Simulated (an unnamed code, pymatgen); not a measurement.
# Sr₂SnS₂O₂: diffraction from a script

Wanted: positions, intensities and indices of the lines of Sr2SnS2O2. A made-up structure: cell and coordinates come from a PBE relaxation of a made-up starting structure.

Library: pymatgen 2026.9.24; kinematic powder X-ray diffraction, neutral independent atoms without anomalous dispersion, Lorentz-polarisation factor of an unpolarised beam without monochromator. For the neutron runs: kinematic powder neutron diffraction, constant wavelength, bound coherent scattering lengths of natural elements, Lorentz factor 1/(sin² θ cos θ), nuclear scattering alone.

## Run 1: X-rays of λ = 0.2066 Å

File run.py:

```python
from pymatgen.analysis.diffraction.xrd import ATOMIC_SCATTERING_PARAMS, XRDCalculator
from pymatgen.core import Lattice, Structure

# the library's third Sn coefficient (2.118) makes f(Sn) 14 % too large; refitted to Waasmaier-Kirfel values
ATOMIC_SCATTERING_PARAMS["Sn"][2][0] = 2.78
s = Structure.from_spacegroup(
    "I4/mmm", Lattice.tetragonal(5.176, 12.06445),
    ["Sn", "Sr", "S", "O"],
    [[0, 0, 0],
     [0.5, 0.5, 0.14836],
     [0, 0.5, 0],
     [0.5, 0.5, 0.33443]], tol=1e-3)
print(s.composition.formula, "|", len(s), "sites | density %.3f g/cm^3" % s.density)
calc = XRDCalculator(wavelength=0.2066, debye_waller_factors={"Sn": 0.39, "Sr": 0.48, "S": 0.62, "O": 0.74})
pat = calc.get_pattern(s, two_theta_range=(2, 9))
print("2theta      d       I   hkl x multiplicity")
for tt, d, i, hkls in zip(pat.x, pat.d_hkls, pat.y, pat.hkls):
    if i >= 1:
        print("%7.3f %7.4f %7.2f  " % (tt, d, i) + " ".join("(" + " ".join(map(str, h["hkl"])) + ")x%d" % h["multiplicity"] for h in hkls))
```

```console
$ python run.py
```

```text
Sr4 Sn2 S4 O4 | 14 sites | density 4.008 g/cm^3
2theta      d       I   hkl x multiplicity
  2.489  4.7567    4.38  (1 0 1)x8
  3.235  3.6600   77.33  (1 1 0)x4
  3.728  3.1756  100.00  (1 0 3)x8
  4.575  2.5880   73.46  (2 0 0)x4
  4.979  2.3784   10.31  (2 0 2)x8
  5.087  2.3276    8.37  (1 1 4)x8
  5.209  2.2733    1.22  (2 1 1)x16
  5.415  2.1869   12.25  (1 0 5)x8
  5.890  2.0107   14.28  (0 0 6)x2
  5.903  2.0062   61.07  (2 1 3)x16
  6.472  1.8300   26.76  (2 2 0)x4
  6.721  1.7623   15.87  (1 1 6)x8
  6.764  1.7512    4.23  (2 2 2)x8
  7.091  1.6704   10.92  (2 1 5)x16
  7.237  1.6368   17.67  (3 1 0)x8
  7.460  1.5878   27.47  (2 0 6)x8
  7.471  1.5856   15.66  (3 0 3)x8
  7.856  1.5081    2.78  (0 0 8)x2
  8.235  1.4386    3.51  (3 1 4)x16
  8.442  1.4035    3.10  (3 0 5)x8
  8.497  1.3943    2.12  (1 1 8)x8
  8.755  1.3534   16.26  (2 2 6)x8
  8.764  1.3520   19.33  (3 2 3)x16
```

Time and hardware: 1.6 s on 4 threads of Arm Neoverse V1 (shared host), peak memory 0.17 GiB.

23 lines are printed; the strongest is 103 at 3.73° (d = 3.176 Å).

## Run 2: neutrons of λ = 1.1545 Å

File sample.cif:

```cif
data_sample
_cell_length_a 5.17600
_cell_length_b 5.17600
_cell_length_c 12.06445
_cell_angle_alpha 90.0000
_cell_angle_beta 90.0000
_cell_angle_gamma 90.0000
_space_group_name_H-M_alt 'I4/mmm'
_space_group_IT_number 139
loop_
_space_group_symop_operation_xyz
  'x,y,z'
  '-x,-y,-z'
  '-y,x,z'
  'y,-x,-z'
  '-x,-y,z'
  'x,y,-z'
  'y,-x,z'
  '-y,x,-z'
  'x,-y,-z'
  '-x,y,z'
  '-y,-x,-z'
  'y,x,z'
  '-x,y,-z'
  'x,-y,z'
  'y,x,-z'
  '-y,-x,z'
  'x+1/2,y+1/2,z+1/2'
  '-x+1/2,-y+1/2,-z+1/2'
  '-y+1/2,x+1/2,z+1/2'
  'y+1/2,-x+1/2,-z+1/2'
  '-x+1/2,-y+1/2,z+1/2'
  'x+1/2,y+1/2,-z+1/2'
  'y+1/2,-x+1/2,z+1/2'
  '-y+1/2,x+1/2,-z+1/2'
  'x+1/2,-y+1/2,-z+1/2'
  '-x+1/2,y+1/2,z+1/2'
  '-y+1/2,-x+1/2,-z+1/2'
  'y+1/2,x+1/2,z+1/2'
  '-x+1/2,y+1/2,-z+1/2'
  'x+1/2,-y+1/2,z+1/2'
  'y+1/2,x+1/2,-z+1/2'
  '-y+1/2,-x+1/2,z+1/2'
loop_
_atom_site_label
_atom_site_type_symbol
_atom_site_fract_x
_atom_site_fract_y
_atom_site_fract_z
_atom_site_occupancy
  Sn1 Sn 0.000000 0.000000 0.000000 1
  Sr1 Sr 0.500000 0.500000 0.14836 1
  S1 S 0.000000 0.500000 0.000000 1
  O1 O 0.500000 0.500000 0.33443 1
```

run.py:

```python
from pymatgen.analysis.diffraction.neutron import NDCalculator
from pymatgen.io.cif import CifParser

s = CifParser("sample.cif", occupancy_tolerance=1.01).parse_structures(primitive=False)[0]
print(s.composition.formula, "|", len(s), "sites | density %.3f g/cm^3" % s.density)
calc = NDCalculator(wavelength=1.1545)
pat = calc.get_pattern(s, two_theta_range=(1, 50))
print("two_theta,d_spacing,intensity,reflections")
for tt, d, i, hkls in zip(pat.x, pat.d_hkls, pat.y, pat.hkls):
    if i < 1:
        continue
    print(f"{tt:.3f},{d:.4f},{i:.2f}," + " ".join("(" + " ".join(map(str, h["hkl"])) + ")x%d" % h["multiplicity"] for h in hkls))
```

```console
$ python run.py
```

```text
Sr4 Sn2 S4 O4 | 14 sites | density 4.008 g/cm^3
two_theta,d_spacing,intensity,reflections
13.941,4.7567,6.53,(1 0 1)x8
18.149,3.6600,95.87,(1 1 0)x4
20.946,3.1756,12.98,(1 0 3)x8
21.262,3.1291,17.38,(1 1 2)x8
22.068,3.0161,1.63,(0 0 4)x2
25.776,2.5880,100.00,(2 0 0)x4
28.719,2.3276,34.27,(1 1 4)x8
29.420,2.2733,3.06,(2 1 1)x16
30.610,2.1869,15.73,(1 0 5)x8
33.367,2.0107,25.67,(0 0 6)x2
33.445,2.0062,10.64,(2 1 3)x16
34.184,1.9641,2.85,(2 0 4)x8
36.775,1.8300,51.36,(2 2 0)x4
38.241,1.7623,35.73,(1 1 6)x8
40.434,1.6704,18.87,(2 1 5)x16
41.302,1.6368,40.47,(3 1 0)x8
42.637,1.5878,65.84,(2 0 6)x8
42.700,1.5856,3.42,(3 0 3)x8
42.867,1.5797,9.35,(3 1 2)x16
43.303,1.5645,1.86,(2 2 4)x8
45.012,1.5081,1.86,(0 0 8)x2
47.313,1.4386,27.69,(3 1 4)x16
47.775,1.4255,1.27,(3 2 1)x16
48.574,1.4035,6.86,(3 0 5)x8
```

It took 1.5 s on 4 threads of Arm Neoverse V1, with other jobs on the host, peak memory 0.17 GiB.

24 lines are printed; the strongest is 200 at 25.78° (d = 2.588 Å).

## Run 3: Mo Kα (mean) X-rays, λ = 0.71073 Å

run.py:

```python
from pymatgen.analysis.diffraction.xrd import ATOMIC_SCATTERING_PARAMS, XRDCalculator
from pymatgen.core import Structure

# the library's third Sn coefficient (2.118) makes f(Sn) 14 % too large; refitted to Waasmaier-Kirfel values
ATOMIC_SCATTERING_PARAMS["Sn"][2][0] = 2.78
s = Structure.from_file("sample.cif")
print(s.composition.formula, "|", len(s), "sites | density %.3f g/cm^3" % s.density)
calc = XRDCalculator(wavelength="MoKa")
pat = calc.get_pattern(s, two_theta_range=(0, 30))
print("two_theta,d_spacing,intensity,reflections")
for tt, d, i, hkls in zip(pat.x, pat.d_hkls, pat.y, pat.hkls):
    if i < 1:
        continue
    print(f"{tt:.3f},{d:.4f},{i:.2f}," + " ".join("(" + " ".join(map(str, h["hkl"])) + ")x%d" % h["multiplicity"] for h in hkls))
```

```console
$ python run.py
```

```text
Sr4 Sn2 S4 O4 | 14 sites | density 4.008 g/cm^3
two_theta,d_spacing,intensity,reflections
6.755,6.0322,27.00,(0 0 2)x2
8.569,4.7567,4.37,(1 0 1)x8
11.144,3.6600,77.38,(1 1 0)x4
12.850,3.1756,100.00,(1 0 3)x8
15.785,2.5880,74.10,(2 0 0)x4
17.186,2.3784,10.36,(2 0 2)x8
17.564,2.3276,8.62,(1 1 4)x8
17.987,2.2733,1.21,(2 1 1)x16
18.703,2.1869,12.33,(1 0 5)x8
20.359,2.0107,14.52,(0 0 6)x2
20.406,2.0062,61.38,(2 1 3)x16
22.395,1.8300,27.29,(2 2 0)x4
23.267,1.7623,16.04,(1 1 6)x8
23.417,1.7512,4.28,(2 2 2)x8
24.566,1.6704,11.05,(2 1 5)x16
25.079,1.6368,17.93,(3 1 0)x8
25.865,1.5878,28.23,(2 0 6)x8
25.903,1.5856,15.83,(3 0 3)x8
27.259,1.5081,2.85,(0 0 8)x2
28.602,1.4386,3.82,(3 1 4)x16
29.335,1.4035,3.16,(3 0 5)x8
29.531,1.3943,2.08,(1 1 8)x8
```

It took 1.5 s on 4 threads of Arm Neoverse V1 (shared host), peak memory 0.2 GiB.

22 lines are printed; the strongest is 103 at 12.85° (d = 3.176 Å).

**Reading.** The cell of run 1 is tetragonal, I4/mmm. All indices obey h+k+l=2n, so the lattice is body-centred (I). The space group sets no further condition on zones or rows. Absences alone leave I4, I-4, I4/m, I422, I4mm, I-4m2, I-42m and I4/mmm; intensities must choose among them.

[Logs are printed without paths, hosts, clocks, repeated set-up lines and the standing remarks that a program may print on its own settings, such as how far it seeks lower states.]

[A formula made up here can match a known compound.]
